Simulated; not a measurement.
## blue phosphorene on NbC(111): work function and capacitance

Wanted: Δφ, ε and EOT of blue phosphorene on NbC(111).

Program: an electronic-structure code. Level of theory: plane-wave DFT, PBE-D3(BJ), built-in PAW. Results are calculated unless marked as measured.

**1. The starting structure**

The cell holds 7 atoms: 4 Nb and 3 C. Its edges and angles: a = 3.280 Å, b = 3.280 Å, c = 25.516 Å, α = 90.0°, β = 90.0°, γ = 120.0°. Vacuum lies along c.

As a file:

```cif
data_structure
_symmetry_space_group_name_H-M 'P 1'
_symmetry_Int_Tables_number 1
_cell_length_a 3.2800
_cell_length_b 3.2800
_cell_length_c 25.5163
_cell_angle_alpha 90.000
_cell_angle_beta 90.000
_cell_angle_gamma 120.000
_cell_volume 237.74
loop_
_atom_site_label
_atom_site_type_symbol
_atom_site_fract_x
_atom_site_fract_y
_atom_site_fract_z
_atom_site_occupancy
Nb1 Nb 0.66667 0.33333 0.35272 1
C2 C 0.00000 0.00000 0.40181 1
Nb3 Nb 0.33333 0.66667 0.45091 1
C4 C 0.66667 0.33333 0.50000 1
Nb5 Nb 0.00000 0.00000 0.54909 1
C6 C 0.33333 0.66667 0.59819 1
Nb7 Nb 0.66667 0.33333 0.64728 1
```

**2. The bare metal**

The metal alone, strained to the film's lattice, gives the work function from which the change is counted. The dipole correction removes the false field that a one-sided slab makes across the periodic vacuum, so each face gets a flat vacuum level of its own.

Contents of input.yaml:

```yaml
crystal:
  lattice:
    - [3.28, 0.0, 0.0]
    - [-1.64, 2.8405633244, 0.0]
    - [0.0, 0.0, 25.5162825144]
  atoms:
    - { symbol: Nb, position: [0.66666667, 0.33333333, 0.3527159568] }
    - { symbol: C, position: [0.0, 0.0, 0.4018106378] }
    - { symbol: Nb, position: [0.33333333, 0.66666667, 0.4509053189] }
    - { symbol: C, position: [0.66666667, 0.33333333, 0.5] }
    - { symbol: Nb, position: [0.0, 0.0, 0.5490946811] }
    - { symbol: C, position: [0.33333333, 0.66666667, 0.5981893622] }
    - { symbol: Nb, position: [0.66666667, 0.33333333, 0.6472840432] }
kpoints:
  mp_grid: { grid: [12, 12, 1] }
hamiltonian:
  xc: pbe
  dispersion: d3bj
scf:
  occupations: { method: fermi_dirac, width: 0.1 }
  convergence: { dr2_threshold: 1.0e-09 }
efield:
  axis: 3
  dipole_correction: true
  ramp_position: 0.97
  ramp_width: 0.06
relax:
  f_tol: 0.01
  max_steps: 90
  constraints: [{ sites: [0, 1, 2] }]
output:
  write_potential: true
  write_density: true
  volumetric_format: npy
```

On the command line:

```sh
$ dft run input.yaml --threads 4 --pin off --max-ram 8192MiB --backend cpu --events-out ev --progress --plain --runs-dir out
```

Numbers of over 12 decimals in the logs are rounded to 6 here.

The log of the run:

```text
Engine: dft, x86_64-unknown-linux-gnu
Pseudopotentials: kind: paw
Pseudopotential: Nb, paw, valence charge 13, recommended cutoff 420 eV (normal), Nb.paw
Pseudopotential: C, paw, valence charge 4, recommended cutoff 420 eV (normal), C.paw
Functional definition: PBE
  parameter kappa = 0.804
  parameter beta = 0.066725
  exchange = pbe_x(kappa = kappa, mu = beta*pi^2/3)
  correlation = pbe_c(beta = beta)
Crystal: 7 atoms, lattice volume = 237.736 Å³
Basis set: ecut = 420 eV, 4729 PW (Γ), exchange–correlation on 48×48×360 points (8 copies of the dense FFT grid, shifted against one another)
Bands: 39, of which v1, the nominal top of the filled ones, is band 32 counted from 1 (31 counted from 0)
Symmetry: 6 space group operations
k-points: 19 of 144 (time reversal used)
Non-local potential: Nb, projectors of the file, l = 0: 3, l = 1: 2, l = 2: 2, l = 3: 1
Non-local potential: C, projectors of the file, l = 0: 2, l = 1: 2, l = 2: 1
PAW form: soft (Blöchl's): semilocal exchange-correlation on the pseudo side does not see the compensation charge
PAW one-centre angular grid: Nb, 590 points (default); XC on 64 Gauss nodes
PAW one-centre angular grid: C, 110 points (default); XC on 64 Gauss nodes
Initial density: superposition of atomic densities (neutral atoms: chi_scale 0, normalization atom), corrected by the library's trained network
Initial wavefunctions: pseudopotential atomic-orbital guess
Functional: x = pbe(κ = 0.804, μ = 0.219515), c = pbe(β = 0.066725)
SCF iter   1: F=—  HF=-18965.363157 eV  |F-HF|=—  |Δ(HF+E_count)|=         —  Δρ=4.48e-3  dr2=1.38e-1  ethr=1.77e-3  p=0.000 e·Å  D=1.25e-13 V/Å  ΔV_dip=-0.00 eV  dr2_dipole=8.79e-8  V_vac-E_F(+/−)=4.65/4.65 eV  ⟨swp⟩=7.4  Hψ=3521  notcnv=0
efield: sawtooth ramp at fractional position 0.9700 (set: `efield.ramp_position`, or a place that a band, a saddle search or an elastic batch's reference lends), width 0.0600; the density the first Hamiltonian is built on has a dipole p = 0.000 e·Å; the dipole correction subtracts the counter field D = 1.25e-13 V/Å, which shifts the + side's vacuum level by -0.00 eV against the − side's; the planar-averaged density in the ramp window peaks in size at 2.3e-5 e/Å³
preconditioner: auto → LDOS  [metal: Δε(μ)=0.028 eV  Ē_g=6.065 eV  σ=0.100 eV  W_gap=0.07  n_scr=16 (ndim 8)  ℏωp=13.6 eV  f_vac=0.540  D(μ)=3.83/eV (n_scr^D=12)  β→1.0]
SCF iter   2: F=—  HF=-18965.358945 eV  |F-HF|=—  |Δ(HF+E_count)|=   4.21e-3  Δρ=3.97e-3  dr2=1.26e-1  ethr=2.15e-4  p=-0.000 e·Å  D=-9.68e-6 V/Å  ΔV_dip=0.00 eV  dr2_dipole=2.85e-8  V_vac-E_F(+/−)=4.48/4.48 eV  ⟨swp⟩=2.1  Hψ=1331  notcnv=0
SCF iter   3: F=—  HF=-18965.345857 eV  |F-HF|=—  |Δ(HF+E_count)|=   1.31e-2  Δρ=1.25e-3  dr2=8.60e-3  ethr=1.97e-4  p=-0.000 e·Å  D=-4.26e-6 V/Å  ΔV_dip=0.00 eV  dr2_dipole=4.45e-8  V_vac-E_F(+/−)=4.51/4.51 eV  ⟨swp⟩=2.1  Hψ=1169  notcnv=0
SCF iter   4: F=—  HF=-18965.344909 eV  |F-HF|=—  |Δ(HF+E_count)|=   9.48e-4  Δρ=5.43e-4  dr2=1.64e-3  ethr=1.34e-5  p=-0.000 e·Å  D=-1.08e-6 V/Å  ΔV_dip=0.00 eV  dr2_dipole=7.28e-11  V_vac-E_F(+/−)=4.47/4.47 eV  ⟨swp⟩=3.2  Hψ=1299  notcnv=0
SCF iter   5: F=—  HF=-18965.344715 eV  |F-HF|=—  |Δ(HF+E_count)|=   1.94e-4  Δρ=1.39e-4  dr2=1.09e-4  ethr=2.56e-6  p=-0.000 e·Å  D=-2.87e-7 V/Å  ΔV_dip=0.00 eV  dr2_dipole=8.38e-10  V_vac-E_F(+/−)=4.45/4.45 eV  ⟨swp⟩=2.1  Hψ=1046  notcnv=0
SCF iter   6: F=—  HF=-18965.344739 eV  |F-HF|=—  |Δ(HF+E_count)|=   2.40e-5  Δρ=5.12e-5  dr2=8.36e-6  ethr=1.71e-7  p=0.000 e·Å  D=1.82e-8 V/Å  ΔV_dip=-0.00 eV  dr2_dipole=2.37e-14  V_vac-E_F(+/−)=4.42/4.42 eV  ⟨swp⟩=2.6  Hψ=1168  notcnv=0
SCF iter   7: F=—  HF=-18965.344742 eV  |F-HF|=—  |Δ(HF+E_count)|=   3.37e-6  Δρ=2.64e-5  dr2=3.76e-6  ethr=1.31e-8  p=-0.000 e·Å  D=-3.86e-9 V/Å  ΔV_dip=0.00 eV  dr2_dipole=8.71e-11  V_vac-E_F(+/−)=4.42/4.42 eV  ⟨swp⟩=2.4  Hψ=1318  notcnv=0
SCF iter   8: F=—  HF=-18965.344568 eV  |F-HF|=—  |Δ(HF+E_count)|=   1.74e-4  Δρ=1.07e-5  dr2=3.49e-7  ethr=5.88e-9  p=-0.000 e·Å  D=-7.11e-9 V/Å  ΔV_dip=0.00 eV  dr2_dipole=6.40e-12  V_vac-E_F(+/−)=4.42/4.42 eV  ⟨swp⟩=2.1  Hψ=1057  notcnv=0
SCF iter   9: F=—  HF=-18965.344569 eV  |F-HF|=—  |Δ(HF+E_count)|=   3.43e-7  Δρ=2.86e-6  dr2=3.33e-8  ethr=5.46e-10  p=-0.000 e·Å  D=-1.50e-8 V/Å  ΔV_dip=0.00 eV  dr2_dipole=1.29e-15  V_vac-E_F(+/−)=4.42/4.42 eV  ⟨swp⟩=2.8  Hψ=1166  notcnv=0
SCF iter  10: F=—  HF=-18965.344569 eV  |F-HF|=—  |Δ(HF+E_count)|=   5.24e-8  Δρ=9.49e-7  dr2=3.12e-9  ethr=5.21e-11  p=-0.000 e·Å  D=-2.00e-8 V/Å  ΔV_dip=0.00 eV  dr2_dipole=7.09e-14  V_vac-E_F(+/−)=4.42/4.42 eV  ⟨swp⟩=2.9  Hψ=1412  notcnv=0
SCF iter  11: F=-18965.344569 eV  HF=-18965.344569 eV  |F-HF|=7.46e-10  |Δ(HF+E_count)|=   2.67e-9  Δρ=2.41e-7  dr2=1.23e-10  ethr=1.56e-12  p=-0.000 e·Å  D=-8.47e-9 V/Å  ΔV_dip=0.00 eV  dr2_dipole=3.97e-15  V_vac-E_F(+/−)=4.42/4.42 eV  ⟨swp⟩=9.1  Hψ=4977  notcnv=0
SCF 1 converged in 11 iterations: F = -18965.344569 eV  dr2 = 1.23e-10
  greatest PAW one-centre occupation: 0.998 electrons in one spin orbital (limit 2), on the Nb atom at site 2 (counted from 0), in its partial waves of l = 0
relax step   1: F+E_penalty+E_count = -18965.34456859 eV  Δ(F+E_penalty+E_count) = +0.000e0 eV  max|allowed force component| = 2.105e0 eV/Å  Δτ_max = 0.0000 Å  (11 SCF iters, accepted)
Initial density: handed on by an earlier stage of this run
Initial wavefunctions: those handed on with the density
iter 1 solved again at ethr=2.84e-3 eV; its pass at ethr=3.10e-3 eV (dr2=1.82e0 eV) is discarded
SCF iter   1: F=—  HF=-18965.553209 eV  |F-HF|=—  |Δ(HF+E_count)|=         —  Δρ=1.28e-2  dr2=2.06e0  ethr=2.84e-3  p=-0.000 e·Å  D=-5.22e-8 V/Å  ΔV_dip=0.00 eV  dr2_dipole=2.92e-1  V_vac-E_F(+/−)=4.54/4.54 eV  ⟨swp⟩=1.1  Hψ=2865  notcnv=0
efield: sawtooth ramp at fractional position 0.9700 (set: `efield.ramp_position`, or a place that a band, a saddle search or an elastic batch's reference lends), width 0.0600; the density the first Hamiltonian is built on has a dipole p = -0.000 e·Å; the dipole correction subtracts the counter field D = -5.22e-8 V/Å, which shifts the + side's vacuum level by +0.00 eV against the − side's; the planar-averaged density in the ramp window peaks in size at 5.3e-7 e/Å³
preconditioner: auto → LDOS  [metal: Δε(μ)=0.032 eV  Ē_g=6.159 eV  σ=0.100 eV  W_gap=0.08  n_scr=16 (ndim 8)  ℏωp=13.6 eV  f_vac=0.551  D(μ)=4.72/eV (n_scr^D=14)  β→1.0]
[...]
SCF iter  10: F=—  HF=-18965.555417 eV  |F-HF|=—  |Δ(HF+E_count)|=   3.78e-9  Δρ=6.71e-7  dr2=4.03e-9  ethr=1.63e-11  p=0.005 e·Å  D=3.97e-3 V/Å  ΔV_dip=-0.10 eV  dr2_dipole=3.09e-10  V_vac-E_F(+/−)=4.33/4.43 eV  ⟨swp⟩=2.7  Hψ=1356  notcnv=0
SCF iter  11: F=-18965.555417 eV  HF=-18965.555417 eV  |F-HF|=4.80e-10  |Δ(HF+E_count)|=  1.78e-10  Δρ=3.31e-7  dr2=8.91e-10  ethr=1.56e-12  p=0.005 e·Å  D=3.98e-3 V/Å  ΔV_dip=-0.10 eV  dr2_dipole=1.28e-10  V_vac-E_F(+/−)=4.33/4.43 eV  ⟨swp⟩=6.7  Hψ=4868  notcnv=0
SCF 3 converged in 11 iterations: F = -18965.555417 eV  dr2 = 8.91e-10
relax step   3: F+E_penalty+E_count = -18965.55541713 eV  Δ(F+E_penalty+E_count) = -1.343e-1 eV  max|allowed force component| = 4.243e-1 eV/Å  Δτ_max = 0.0739 Å  (11 SCF iters, accepted)
[...]
relax step   4: F+E_penalty+E_count = -18965.56490142 eV  Δ(F+E_penalty+E_count) = -9.484e-3 eV  max|allowed force component| = 5.610e-2 eV/Å  Δτ_max = 0.0372 Å  (9 SCF iters, accepted)
[...]
relax step   5: F+E_penalty+E_count = -18965.56506396 eV  Δ(F+E_penalty+E_count) = -1.625e-4 eV  max|allowed force component| = 2.445e-2 eV/Å  Δτ_max = 0.0145 Å  (9 SCF iters, accepted)
SCF iter   1: F=—  HF=-18965.565486 eV  |F-HF|=—  |Δ(HF+E_count)|=         —  Δρ=4.45e-4  dr2=3.37e-3  ethr=5.08e-5  p=0.007 e·Å  D=5.00e-3 V/Å  ΔV_dip=-0.13 eV  dr2_dipole=1.16e-3  V_vac-E_F(+/−)=4.32/4.45 eV  ⟨swp⟩=1.4  Hψ=1065  notcnv=0
efield: sawtooth ramp at fractional position 0.9700 (set: `efield.ramp_position`, or a place that a band, a saddle search or an elastic batch's reference lends), width 0.0600; the density the first Hamiltonian is built on has a dipole p = 0.007 e·Å; the dipole correction subtracts the counter field D = 5.00e-3 V/Å, which shifts the + side's vacuum level by -0.13 eV against the − side's; the planar-averaged density in the ramp window peaks in size at 9.0e-7 e/Å³
preconditioner: auto → LDOS  [metal: Δε(μ)=0.048 eV  Ē_g=6.077 eV  σ=0.100 eV  W_gap=0.12  n_scr=16 (ndim 8)  ℏωp=13.6 eV  f_vac=0.547  D(μ)=4.50/eV (n_scr^D=14)  β→1.0]
SCF iter   2: F=—  HF=-18965.565394 eV  |F-HF|=—  |Δ(HF+E_count)|=   9.22e-5  Δρ=2.02e-4  dr2=1.61e-4  ethr=5.27e-6  p=0.006 e·Å  D=4.93e-3 V/Å  ΔV_dip=-0.13 eV  dr2_dipole=2.06e-6  V_vac-E_F(+/−)=4.32/4.45 eV  ⟨swp⟩=1.2  Hψ=911  notcnv=0
SCF iter   3: F=—  HF=-18965.565365 eV  |F-HF|=—  |Δ(HF+E_count)|=   2.81e-5  Δρ=1.23e-4  dr2=5.63e-5  ethr=2.52e-7  p=0.006 e·Å  D=4.90e-3 V/Å  ΔV_dip=-0.13 eV  dr2_dipole=1.29e-7  V_vac-E_F(+/−)=4.32/4.44 eV  ⟨swp⟩=3.1  Hψ=1449  notcnv=0
SCF iter   4: F=—  HF=-18965.565356 eV  |F-HF|=—  |Δ(HF+E_count)|=   9.02e-6  Δρ=1.62e-5  dr2=1.49e-6  ethr=8.79e-8  p=0.006 e·Å  D=4.92e-3 V/Å  ΔV_dip=-0.13 eV  dr2_dipole=9.99e-8  V_vac-E_F(+/−)=4.32/4.44 eV  ⟨swp⟩=2.1  Hψ=1077  notcnv=0
SCF iter   5: F=—  HF=-18965.565184 eV  |F-HF|=—  |Δ(HF+E_count)|=   1.73e-4  Δρ=5.90e-6  dr2=1.75e-7  ethr=2.32e-9  p=0.006 e·Å  D=4.93e-3 V/Å  ΔV_dip=-0.13 eV  dr2_dipole=1.20e-8  V_vac-E_F(+/−)=4.32/4.44 eV  ⟨swp⟩=2.1  Hψ=1312  notcnv=0
SCF iter   6: F=—  HF=-18965.565184 eV  |F-HF|=—  |Δ(HF+E_count)|=   7.54e-8  Δρ=2.09e-6  dr2=1.99e-8  ethr=2.74e-10  p=0.006 e·Å  D=4.94e-3 V/Å  ΔV_dip=-0.13 eV  dr2_dipole=4.42e-10  V_vac-E_F(+/−)=4.32/4.44 eV  ⟨swp⟩=2.2  Hψ=1142  notcnv=0
SCF iter   7: F=—  HF=-18965.565184 eV  |F-HF|=—  |Δ(HF+E_count)|=   1.98e-8  Δρ=8.36e-7  dr2=3.26e-9  ethr=3.11e-11  p=0.007 e·Å  D=4.95e-3 V/Å  ΔV_dip=-0.13 eV  dr2_dipole=2.46e-10  V_vac-E_F(+/−)=4.32/4.44 eV  ⟨swp⟩=2.4  Hψ=1193  notcnv=0
SCF iter   8: F=-18965.565184 eV  HF=-18965.565184 eV  |F-HF|=4.77e-10  |Δ(HF+E_count)|=   2.42e-9  Δρ=4.21e-7  dr2=7.14e-10  ethr=1.56e-12  p=0.007 e·Å  D=4.96e-3 V/Å  ΔV_dip=-0.13 eV  dr2_dipole=1.17e-11  V_vac-E_F(+/−)=4.32/4.44 eV  ⟨swp⟩=9.2  Hψ=4939  notcnv=0
SCF 6 converged in 8 iterations: F = -18965.565184 eV  dr2 = 7.14e-10
relax step   6: F+E_penalty+E_count = -18965.56518396 eV  Δ(F+E_penalty+E_count) = -1.200e-4 eV  max|allowed force component| = 7.396e-4 eV/Å  Δτ_max = 0.0054 Å  (8 SCF iters, accepted)
NSCF: frozen V_eff on 19 k-points
the band table was solved once a step of the walk had ended and its energy, with any forces and stress, was formed, with the checks that follow a solve (3258 applications of the Hamiltonian). They found nothing against the state; the energy, forces and stress were not computed again (output.eigenvalues in the input reference)
WARN: The output density's exchange-correlation potential varies sharply where the density is thin. Do not read a vacuum level from v_tot or v_xc, or from such a field of the output density. On a cell that repeats whose density bears no net charge and no dipole along the vacuum's axis use v_es (v_loc + v_h of the components); under efield.dipole_correction with no amplitude use v_es + v_field, which holds any externa [...]
SCF converged after 8 iterations
Free energy (F): -18965.565184 eV
Harris-Foulkes:  -18965.565184 eV  (|F-HF|=4.77e-10)
Internal energy: -18965.416222 eV  (E = F + TS)
E sigma→0 (E₀):  -18965.490703 eV
Entropy (-TS):   -0.148962 eV (-21.280 meV/atom)
Fermi energy:    3.934322 eV
Dipole field:    D = 0.004953 V/Å  (p = 0.006507 e·Å, saw-weighted, corrected)
Work function:   Φ+ = 4.3182 eV   Φ− = 4.4446 eV
Levels:          The Fermi level and band energies are counted from a zero that moves with the ramp; work functions are not
--- Per-component energies (eV) ---
  E_band       = -1093.662509
  E_kinetic    = 1827.455556
  E_local      = -71327.220001  (includes V_loc(G=0)·N_el)
  E_nonlocal   = 552.373890
  E_hartree    = 34661.488411
  E_xc         = -842.405962
  E_vxc        = -1025.317225  (∫ρ·V_xc dr)
  E_paw        = -12586.808140  (= ΣΔE_a)
  E_vpaw       = -443.933257  (= ΣTr[D̂ρ^β])
  E_aug_tail   = 0.000056  (compensation charges beyond the density's cutoff)
  E_efield     = 0.000016  (sawtooth field / dipole correction)
  E_vefield    = 0.003649  (∫n·V_field dr)
  E_ewald      = 28752.366691
  E_disp       = -2.666739  (pairwise vdW)
  E_smearing   = -0.148962  (= −TS)
  E_closure    = 0.000000  (closes the sum)
  Σ components = -18965.565184   (vs F -18965.565184, Δ=0.00e0)
--- Forces (eV/Å), atoms counted from 1 ---
  atom   1  Nb    -0.00000000     0.00000000     1.96749172
  atom   2  C      0.00000000    -0.00000000    -1.44939789
  atom   3  Nb     0.00000000    -0.00000000    -0.51975948
  atom   4  C     -0.00000000     0.00000000     0.00029193
  atom   5  Nb    -0.00000000     0.00000000     0.00059360
  atom   6  C     -0.00000000     0.00000000     0.00004878
  atom   7  Nb     0.00000000    -0.00000000     0.00073961
  max |Σ_I F_I| component: 8.29e-6 eV/Å
--- Band table (eV; the first three rows and the last of 19) ---
  k-point 0: bands = [... 28 lower, 2.9118, 2.9118, 3.2856, 3.4816, 3.6027, 3.9737, 3.9737, 4.6844, ... 3 higher]
  k-point 1: bands = [... 28 lower, 2.7213, 3.0974, 3.1953, 3.5165, 3.7257, 4.0087, 4.0254, 4.4663, ... 3 higher]
  k-point 2: bands = [... 28 lower, 2.2009, 3.1105, 3.2991, 3.5584, 3.8359, 4.1698, 4.2384, 4.5607, ... 3 higher]
  k-point 18: bands = [... 28 lower, 3.0444, 3.2663, 3.5901, 3.6047, 4.5374, 5.2235, 5.3334, 5.3599, ... 3 higher]
--- Relaxed structure (6 steps of the walk, 6 accepted, 0 SCFs on fresh bases) ---
  F+E_penalty+E_count = -18965.56518396 eV   max|allowed force component| = 7.396e-4 eV/Å
  atoms:
    - { symbol: Nb, position: [0.666667, 0.333333, 0.352716] }
    - { symbol: C, position: [5.211250928537753e-17, 5.2867763131549054e-17, 0.401811] }
    - { symbol: Nb, position: [0.333333, 0.666667, 0.450905] }
    - { symbol: C, position: [0.666667, 0.333333, 0.500541] }
    - { symbol: Nb, position: [5.211250928537799e-17, 5.286776313154867e-17, 0.550222] }
    - { symbol: C, position: [0.333333, 0.666667, 0.601758] }
    - { symbol: Nb, position: [0.666667, 0.333333, 0.642691] }
```

Elapsed: 73 s, on 4 threads of Intel Xeon at 2.50GHz (Skylake/Cascade Lake), shared host; peak memory 0.64 GiB; 2.9 min of CPU time.

Step by step:

| step | energy less that of the first step (eV) | largest force component (eV/Å) |
| --- | --- | --- |
| 1 | 0.0000 | 2.1051 |
| 2 | -0.0766 | 1.9376 |
| 3 | -0.2108 | 0.4243 |
| 4 | -0.2203 | 0.0561 |
| 5 | -0.2205 | 0.0245 |
| 6 | -0.2206 | 0.0007 |

Forces are held to the 6 operations that the run works with; a distortion that breaks them can't arise in this run.

The atoms that moved most (Å):

| atom | dx | dy | dz | length |
| --- | --- | --- | --- | --- |
| Nb7 | 0.000 | 0.000 | -0.117 | 0.117 |
| C6 | 0.000 | 0.000 | 0.091 | 0.091 |
| Nb5 | 0.000 | 0.000 | 0.029 | 0.029 |
| C4 | 0.000 | 0.000 | 0.014 | 0.014 |

This step gave:

| Quantity | Value |
| --- | --- |
| energy at zero smearing | -18965.4907 eV |
| work function, upper face | 4.318 eV |
| work function, lower face | 4.445 eV |
| dipole along the normal | 0.006507 e·Å |
| step between the vacuum levels | -0.1264 eV |

Running mean over 2.505 and then 4.44 Å of the planar mean; the ramp of the sawtooth is left out. The electron's electrostatic potential energy less the Fermi level by z:

| z (Å) | electron's electrostatic potential energy less the Fermi level (eV) |
| --- | --- |
| 3.0 | 4.44 |
| 3.5 | 4.43 |
| 4.0 | 4.41 |
| 4.5 | 4.35 |
| 5.0 | 4.16 |
| 5.5 | 3.65 |
| 6.0 | 2.67 |
| 6.5 | 1.33 |
| 7.0 | -0.256 |
| 7.5 | -2.00 |
| 8.0 | -3.80 |
| 8.5 | -5.59 |
| 9.0 | -7.34 |
| 9.5 | -8.96 |
| 10.0 | -10.2 |
| 10.5 | -11.0 |
| 11.0 | -11.4 |
| 11.5 | -11.6 |
| 12.0 | -11.7 |
| 12.5 | -11.7 |
| 13.0 | -11.9 |
| 13.5 | -12.0 |
| 14.0 | -12.0 |
| 14.5 | -11.8 |
| 15.0 | -11.3 |
| 15.5 | -10.5 |
| 16.0 | -9.16 |
| 16.5 | -7.53 |
| 17.0 | -5.73 |
| 17.5 | -3.83 |
| 18.0 | -1.94 |
| 18.5 | -0.142 |
| 19.0 | 1.47 |
| 19.5 | 2.77 |
| 20.0 | 3.66 |
| 20.5 | 4.08 |
| 21.0 | 4.24 |
| 21.5 | 4.29 |
| 22.0 | 4.31 |
| 22.5 | 4.32 |

The relaxation took 6 steps and lowered the energy by 0.22 eV; the largest force on the free atoms ends at 7.4e-4 eV/Å.

The work function of the upper face is 4.32 eV.

(Continued in part 2 of 5.)

[Logs are printed without paths, hosts, clocks, repeated set-up lines and the standing remarks that a program may print on its own settings, such as how far it seeks lower states.]

[Hosts, paths, dates, database ids (printed as entryN), source tags and the programs' standing remarks are cut or masked in the printed files.]

[Maps of the electrostatic potential energy from the program leave out the sawtooth potential of an applied field or a dipole correction, so their vacuum need not be flat; planar profiles and work functions include it.]
